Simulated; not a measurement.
# BP monolayer: modes against uniaxial strain along a, the zigzag direction, with the width clamped, part 2 of 3

Aim: how do the optical modes of BP monolayer shift and split under this strain?

DFT LDA, scalar-relativistic, plane waves, PAW; PAW set soft_1.

So far: The structure; Relaxation.

**3. Tight relaxation**

Phonons need small forces and stress, so the relaxation is finished with tight tolerances on 12×12×1 k points.

Input file input.yaml:

```yaml
crystal:
  lattice:
    - [3.1791878035, 0.0, 0.0]
    - [-1.5895939017, 2.7532574012, 0.0]
    - [0.0, 0.0, 23.8]
  atoms:
    - { symbol: B, position: [0.3333333333, 0.6666666667, 0.4201680672] }
    - { symbol: P, position: [0.6666666667, 0.3333333333, 0.4201680672] }
  periodic: [true, true, false]
kpoints:
  mp_grid: { grid: [12, 12, 1] }
hamiltonian:
  xc: lda
  pseudopotentials: { kind: paw, paw: { folder: soft_1 }, xc_functional: pbe }
scf:
  occupations: { method: fixed }
output:
  forces: true
  stress: true
  eigenvalues: true
  write_density: true
  write_potential: true
  elf: true
  volumetric_format: npy
relax:
  adjacent_minimum: "off"
  f_tol: 0.001
  max_steps: 60
  cell: { stress_2d_tol: 0.002 }
```

The run is started by

```sh
$ dft run input.yaml --threads 4 --pin off --max-ram 16384MiB --backend cpu --events-out ev --progress --plain --runs-dir out
```

Numbers of over 12 decimals in the logs are rounded to 6 here.

Log:

```text
[...]
Crystal: 2 atoms, lattice volume = 208.324 Å³
Basis set: ecut = 420 eV, 4075 PW (Γ)
Bands: 8, of which v1, the nominal top of the filled ones, is band 4 counted from 1 (3 counted from 0)
Symmetry: 12 space group operations
[...]
k-points: 19 of 144 (time reversal used)
[...]
° read free of the cell's end (the report's vacuum.weakly_bound_levels)
--- Relaxed structure (3 steps of the walk, 3 accepted, 1 SCFs on fresh bases) ---
[...]
cell:  # Å, volume = 208.3095 Å³
    - [3.179075, -2.8866431331479794e-11, 0.0]
    - [-1.589538, 2.753160, 0.0]
    - [0.0, 0.0, 23.8]
  atoms:
    - { symbol: B, position: [0.333333, 0.666667, 0.420168] }
    - { symbol: P, position: [0.666667, 0.333333, 0.420168] }
[key lines of the parts left out:]
SCF converged after 8 iterations
Free energy (F): -875.586355 eV
Fermi energy:    -5.265230 eV
P = ½ c Tr σ = 0.0000 N/m
```

Elapsed: 5.2 s, on 4 threads of Arm Neoverse V1, shared host; peak memory 0.43 GiB; 19 s of CPU time.

Little changed from the start: no atom moved by 0.005 Å and no cell edge by 0.1 %.

Numbers from this step:

| Property | Result |
| --- | --- |
| gap on the k-mesh | 0.8041 eV |
| area per atom | 4.376 Å² |

ELF in the ab plane at fractional z = 0.420, with atoms of B and P within 0.2 Å of it. It is the smooth field of the valence electrons, not physical close to the nuclei.

Values, 16 rows by 16 columns:
```
0.05 0.08 0.19 0.40 0.63 0.81 0.89 0.92 0.93 0.89 0.80 0.63 0.39 0.19 0.08 0.05
0.11 0.19 0.33 0.49 0.65 0.76 0.83 0.85 0.82 0.76 0.65 0.49 0.33 0.19 0.11 0.09
0.28 0.40 0.49 0.55 0.55 0.51 0.47 0.47 0.51 0.55 0.55 0.49 0.39 0.28 0.21 0.21
0.54 0.63 0.65 0.55 0.31 0.10 0.04 0.10 0.31 0.55 0.65 0.63 0.54 0.41 0.35 0.41
0.76 0.81 0.76 0.51 0.10 0.00 0.00 0.10 0.51 0.76 0.80 0.77 0.64 0.51 0.51 0.64
0.89 0.89 0.83 0.47 0.04 0.00 0.04 0.47 0.82 0.89 0.89 0.80 0.64 0.52 0.63 0.80
0.94 0.92 0.85 0.47 0.10 0.10 0.47 0.85 0.93 0.94 0.89 0.73 0.43 0.43 0.72 0.89
0.95 0.93 0.82 0.51 0.31 0.51 0.82 0.93 0.94 0.93 0.78 0.33 0.10 0.33 0.78 0.93
0.94 0.89 0.76 0.55 0.55 0.76 0.89 0.94 0.93 0.82 0.30 0.02 0.01 0.30 0.82 0.92
0.89 0.80 0.65 0.55 0.65 0.80 0.89 0.89 0.78 0.30 0.00 0.02 0.00 0.30 0.79 0.89
0.77 0.63 0.49 0.49 0.63 0.77 0.80 0.73 0.33 0.02 0.02 0.01 0.01 0.32 0.73 0.80
0.54 0.39 0.33 0.39 0.54 0.64 0.64 0.43 0.10 0.01 0.00 0.01 0.12 0.43 0.63 0.64
0.28 0.19 0.19 0.28 0.41 0.51 0.52 0.43 0.33 0.30 0.30 0.32 0.43 0.52 0.51 0.41
0.11 0.08 0.11 0.21 0.35 0.51 0.63 0.72 0.78 0.82 0.79 0.73 0.63 0.51 0.36 0.21
0.05 0.05 0.09 0.21 0.41 0.64 0.80 0.89 0.93 0.92 0.89 0.80 0.64 0.41 0.21 0.09
0.03 0.05 0.11 0.28 0.54 0.76 0.89 0.94 0.95 0.94 0.89 0.77 0.54 0.28 0.11 0.05
```
Columns run along a (3.2 Å), rows up along b (3.2 Å). Atoms in or near the plane, at fractional coordinates: B at (0.33, 0.67), P at (0.67, 0.33).

Valence density in the ab plane at fractional z = 0.420, with atoms of B and P within 0.2 Å of it. It is the smooth field of the valence electrons, not physical close to the nuclei.

Ten even steps from '_' (0.1 e/Å³) to '@' (1.1 e/Å³):
```
______..--++##@@@@##++--..______
____..::==**%%@@%%**==::..______
....::==++##%%%%##++==::....____
::--==++****++****++==--::::..::
==++**##**----**##**++==--------
**##%%%%++--++%%%%##****++==++**
@@@@@@%%****%%@@@@@@%%##++++##%%
@@@@%%##**##%%@@@@@@%%++==++%%@@
@@##**++++**##@@@@%%++::::++%%@@
**++======++**%%%%++..__..++%%%%
==--::::--==**##++::____::++****
::......::--++++==::..::==++++--
..____..::--==++++++++++++==--::
________..--++##%%%%%%**++--..__
________::--**%%@@@@%%**--::____
______..::==**@@@@@@**==::..____
```
Columns run along a (3.2 Å), rows up along b (3.2 Å). Atoms in or near the plane, at fractional coordinates: B at (0.33, 0.67), P at (0.67, 0.33).

Electrostatic potential energy in the ab plane at fractional z = 0.420, with atoms of B and P within 0.2 Å of it. With pseudopotentials it is smooth inside the atoms' cores, unlike the true potential.

Values in eV, 16 rows by 16 columns:
```
 -3  -3  -4  -5  -8 -10 -14 -17 -17 -14 -11  -8  -5  -4  -3  -3
 -3  -4  -5  -7 -11 -19 -28 -31 -28 -19 -11  -7  -5  -4  -3  -3
 -5  -5  -7 -11 -24 -39 -45 -45 -39 -24 -11  -7  -5  -5  -5  -5
 -7  -8 -11 -24 -42 -49 -49 -49 -42 -24 -11  -8  -7  -7  -7  -7
-10 -10 -19 -39 -49 -46 -46 -49 -39 -19 -11 -10 -11 -12 -12 -11
-13 -14 -28 -45 -49 -46 -49 -45 -28 -14 -13 -17 -23 -25 -23 -17
-16 -17 -31 -45 -49 -49 -45 -31 -17 -16 -25 -37 -43 -43 -37 -25
-18 -17 -28 -39 -42 -39 -28 -17 -18 -31 -46 -53 -55 -53 -46 -31
-16 -14 -19 -24 -24 -19 -14 -16 -31 -48 -55 -55 -55 -55 -48 -31
-13 -11 -11 -11 -11 -11 -13 -25 -46 -55 -55 -54 -55 -55 -46 -25
-10  -8  -7  -7  -8 -10 -17 -37 -53 -55 -54 -54 -55 -53 -37 -17
 -7  -5  -5  -5  -7 -11 -23 -43 -55 -55 -55 -55 -55 -43 -23 -11
 -5  -4  -4  -5  -7 -12 -25 -43 -53 -55 -55 -53 -43 -25 -12  -7
 -3  -3  -3  -5  -7 -12 -23 -37 -46 -48 -46 -37 -23 -12  -8  -5
 -3  -3  -3  -5  -7 -11 -17 -25 -31 -31 -25 -17 -11  -7  -5  -3
 -3  -3  -3  -5  -7 -10 -13 -16 -18 -16 -13 -10  -7  -5  -3  -3
```
Columns run along a (3.2 Å; values clipped at the 3rd and 97th percentile), rows up along b (3.2 Å). Atoms in or near the plane, at fractional coordinates: B at (0.33, 0.67), P at (0.67, 0.33).

The forces vanish by symmetry, within the tolerances set.

**4. Modes at rest**

The force constants come from the linear response of the density to a displacement.

The modes at rest are the reference of the series.

input.yaml, the sections that differ from step 3:

```yaml
crystal:
  lattice:
    - [3.1790750675, 0.0, 0.0]
    - [-1.5895375337, 2.753159769, 0.0]
    - [0.0, 0.0, 23.8]
  atoms:
    - { symbol: B, position: [0.3333333333, 0.6666666667, 0.4201680672] }
    - { symbol: P, position: [0.6666666667, 0.3333333333, 0.4201680672] }
  periodic: [true, true, false]
output:
  eigenvalues: true
phonons:
  method: dfpt
# kpoints, hamiltonian, scf: as in step 3
# relax: removed
```

Log:

```text
Warning: crystal.symmetry: narrowed to the stabiliser of the run's FFT grids — unitary ops 12 → 6. A phonons.method: dfpt run fills in the rows of the dynamical matrix that it does not solve by its symmetry operations, which is exact only for operations that map its FFT grids onto themselves: filled in by any other, the frequencies could depend on the order in which like atoms are typed, or, by more than the grids' own error, on where the crystal sits among the grids' points. Excluded: 6 operations. The run can therefore solve more perturbations, solve them on more k-points, or both, and cost more. [rest of the remark cut]
[...]
Crystal: 2 atoms, lattice volume = 208.310 Å³
Basis set: ecut = 420 eV, 4075 PW (Γ), exchange–correlation on 48×48×320 points (8 copies of the dense FFT grid, shifted against one another)
Bands: 8, of which v1, the nominal top of the filled ones, is band 4 counted from 1 (3 counted from 0)
Symmetry: 12 space group operations
k-points: 43 of 144 (irreducible under 2 space group operations, time reversal used)
[...]
SCF iter   1: F=—  HF=-876.565697 eV  |F-HF|=—  |Δ(HF+E_count)|=         —  Δρ=3.30e-2  dr2=2.80e0  ethr=3.10e-3  ⟨swp⟩=8.0  Hψ=3260  notcnv=0  defer=78
[...]
SCF iter  10: F=-875.586330 eV  HF=-875.586330 eV  |F-HF|=7.96e-12  |Δ(HF+E_count)|=  1.02e-11  Δρ=7.95e-8  dr2=1.47e-11  ethr=1.25e-12  ⟨swp⟩=8.0  Hψ=1644  notcnv=0
SCF 1 converged in 10 iterations: F = -875.586330 eV  dr2 = 1.47e-11
[...]
DFPT response loops at Γ: preconditioner auto → none (the input reference at scf.mixing.eps_inf says where Resta's filter doesn't serve); β = 0.50; Broyden in place of MSR1
SCF converged after 10 iterations
Free energy (F): -875.586330 eV
[...]
Internal energy: -875.586330 eV  (E = F + TS)
E sigma→0 (E₀):  -875.586330 eV
Fermi energy:    -5.265257 eV
[...]
--- Band table (eV; the first three rows and the last of 43) ---
[...]
° read free of the cell's end (the report's vacuum.weakly_bound_levels)
--- Phonons (Γ-DFPT): 4 representative perturbations + reference, on 43 of 144 k-points (Σ response iterations 15) ---
  ASR residual: 1.404e-4 → 0.000e0 eV/Å²; symmetrization residual: 8.516e-7 eV/Å²
  The last average, over the group as it would stand without the narrowing to the FFT grids, took up to 1.421e-14 eV/Å² of the zone centre's force constants
  ASR residual per site (eV/Å²): 1.40e-4 7.89e-5
  Γ frequencies (cm⁻¹): 0.00 0.00 0.00 317.12 981.01 981.01
  non-analytic LO–TO correction: not included (Born effective charges unavailable; polar crystals: no LO–TO splitting at Γ)
```

Run time: 8.8 s. Hardware: 4 threads; peak memory 0.55 GiB; 33 s of CPU time.

Numbers from this step:

| Property | Result |
| --- | --- |
| sum-rule residual before enforcement | 1.40e-4 eV/Å² |
| point group | -6m2 |
| highest optical mode at the zone centre (no LO-TO term) | 981.0 cm⁻¹ |
| lowest optical zone-centre mode | 317.1 cm⁻¹ |

Without the LO-TO term. Patterns of degenerate modes are one choice out of their space. The modes at Γ (shares of kinetic energy by element, %):

```tsv
mode	frequency (cm⁻¹)	symmetry	B %	P %
1	0.0	acoustic	26	74
2	0.0	acoustic	26	74
3	0.0	acoustic	26	74
4	317.1	A2''	74	26
5	981.0	E'	74	26
6	981.0	E'	74	26
```

Displacements in mode 4 (317.1 cm⁻¹), the largest set to 1:
```
B1   0.00  0.00  1.00
P2   0.00  0.00 -0.35
```

Displacements in mode 5 (981.0 cm⁻¹), the largest set to 1:
```
B1   0.00  1.00  0.00
P2   0.00 -0.35  0.00
```

Before it was imposed, the acoustic sum rule was missed by 1.4e-4 eV/Å². Small misses are needed for a sound result but don't prove that mesh and cutoff are converged. The lowest optical mode is real, 317 cm⁻¹.

**5. A member of the series: uniaxial strain of +5 % along a, the zigzag direction, with the width clamped**

The cell takes a uniaxial strain of +5 % along a, the zigzag direction, with the width clamped. The cell is held, and the atoms relax in it.

input.yaml, the sections that differ from step 4:

```yaml
crystal:
  lattice:
    - [3.3380288209, 0.0, 0.0]
    - [-1.6690144104, 2.753159769, 0.0]
    - [0.0, 0.0, 23.8]
  atoms:
    - { symbol: B, position: [0.3318117757, 0.6636235513, 0.4201680672] }
    - { symbol: P, position: [0.6681882243, 0.3363764487, 0.4201680672] }
  periodic: [true, true, false]
scf:
  occupations: { method: gaussian, width: 0.02 }
output:
  forces: true
  stress: true
  eigenvalues: true
relax:
  adjacent_minimum: "off"
  f_tol: 0.001
  max_steps: 60
# kpoints, hamiltonian: as in step 4
# phonons: removed
```

Log:

```text
[...]
--- Relaxed structure (5 steps of the walk, 5 accepted, 0 SCFs on fresh bases) ---
  F+E_penalty+E_count = -875.49120591 eV   max|allowed force component| = 4.687e-5 eV/Å
  cell:  # Å, volume = 218.7250 Å³
    - [3.3380288209, -3.031099931381226e-11, 0.0]
    - [-1.669014410425, 2.753160, 0.0]
    - [0.0, 0.0, 23.8]
  atoms:
    - { symbol: B, position: [0.331509, 0.663018, 0.420168] }
    - { symbol: P, position: [0.668491, 0.336982, 0.420168] }
[key lines of the parts left out:]
SCF converged after 2 iterations
Free energy (F): -875.491206 eV
Fermi energy:    -4.939954 eV
P = ½ c Tr σ = -4.2313 N/m
```

Run time: 11 s. Hardware: 4 threads; peak memory 0.53 GiB.

No atom moved by 0.005 Å in the relaxation.

Numbers from this step:

| Quantity | Value |
| --- | --- |
| gap on the k-mesh | 0.9189 eV |
| area per atom | 4.595 Å² |

The largest force component left is 0.050 meV/Å.

**6. Modes of this member: uniaxial strain of +5 % along a, the zigzag direction, with the width clamped**

The zone-centre modes follow for uniaxial strain of +5 % along a, the zigzag direction, with the width clamped.

input.yaml, the sections that differ from step 5:

```yaml
crystal:
  lattice:
    - [3.3380288209, 0.0, 0.0]
    - [-1.6690144104, 2.753159769, 0.0]
    - [0.0, 0.0, 23.8]
  atoms:
    - { symbol: B, position: [0.3315088852, 0.6630177703, 0.4201680672] }
    - { symbol: P, position: [0.6684911148, 0.3369822297, 0.4201680672] }
  periodic: [true, true, false]
scf:
  occupations: { method: fixed }
output:
  eigenvalues: true
phonons:
  method: dfpt
# kpoints, hamiltonian: as in step 5
# relax: removed
```

Log:

```text
[...]
Crystal: 2 atoms, lattice volume = 218.725 Å³
Basis set: ecut = 420 eV, 4323 PW (Γ), exchange–correlation on 48×48×320 points (8 copies of the dense FFT grid, shifted against one another)
Bands: 8, of which v1, the nominal top of the filled ones, is band 4 counted from 1 (3 counted from 0)
Symmetry: 4 space group operations
k-points: 43 of 144 (irreducible under 2 space group operations, time reversal used)
[...]
SCF iter   1: F=—  HF=-876.248644 eV  |F-HF|=—  |Δ(HF+E_count)|=         —  Δρ=2.86e-2  dr2=2.16e0  ethr=3.10e-3  ⟨swp⟩=8.0  Hψ=3214  notcnv=0  defer=84
[...]
SCF iter  10: F=-875.491181 eV  HF=-875.491181 eV  |F-HF|=4.09e-12  |Δ(HF+E_count)|=  1.71e-11  Δρ=3.92e-8  dr2=4.37e-12  ethr=1.25e-12  ⟨swp⟩=7.9  Hψ=1649  notcnv=0
SCF 1 converged in 10 iterations: F = -875.491181 eV  dr2 = 4.37e-12
[...]
SCF converged after 10 iterations
Free energy (F): -875.491181 eV
[...]
Internal energy: -875.491181 eV  (E = F + TS)
E sigma→0 (E₀):  -875.491181 eV
Fermi energy:    -5.399447 eV
[...]
--- Band table (eV; the first three rows and the last of 43) ---
[...]
° read free of the cell's end (the report's vacuum.weakly_bound_levels)
[...]
ASR residual: 8.750e-5 → 0.000e0 eV/Å²; symmetrization residual: 3.924e-7 eV/Å²
[...]
ASR residual per site (eV/Å²): 8.75e-5 4.83e-5
  Γ frequencies (cm⁻¹): 0.00 0.00 0.00 334.58 871.09 913.27
[...]
```

It took 11 s on 4 threads; peak memory 0.55 GiB; 41 s of CPU time.

This step gave:

```yaml
sum_rule_residual_before_enforcement: 8.75e-5 eV/Å²
point_group: mm2
highest_optical_mode_at_the_zone_centre_no_lo_to_term: 913.3 cm⁻¹
lowest_optical_zone_centre_mode: 334.6 cm⁻¹
```

Without the LO-TO term. Patterns of degenerate modes are one choice out of their space. Modes at Γ, with each element's share of the kinetic energy:

```tsv
mode	frequency (cm⁻¹)	symmetry	B %	P %
1	0.0	acoustic	26	74
2	0.0	acoustic	26	74
3	0.0	acoustic	26	74
4	334.6	B1	74	26
5	871.1	B2	74	26
6	913.3	A1	74	26
```

Displacements in mode 4 (334.6 cm⁻¹), the largest set to 1:
```
B1   0.00  0.00  1.00
P2   0.00  0.00 -0.35
```

Displacements in mode 5 (871.1 cm⁻¹), the largest set to 1:
```
B1   1.00  0.00  0.00
P2  -0.35  0.00  0.00
```

The lowest optical mode is real, 335 cm⁻¹, and the highest lies at 913.3 cm⁻¹.

For the highest optical mode at the zone centre (no LO-TO term), step 4 gave 981 cm⁻¹; this run, with strain 5 %, gives 913 cm⁻¹ (-7 %).

(Part 2 of 3 ends here.)

[Logs are printed without paths, hosts, clocks, repeated set-up lines and the standing remarks that a program may print on its own settings, such as how far it seeks lower states.]

[Hosts, paths, dates, database ids (printed as entryN), source tags and the programs' standing remarks are cut or masked in the printed files.]
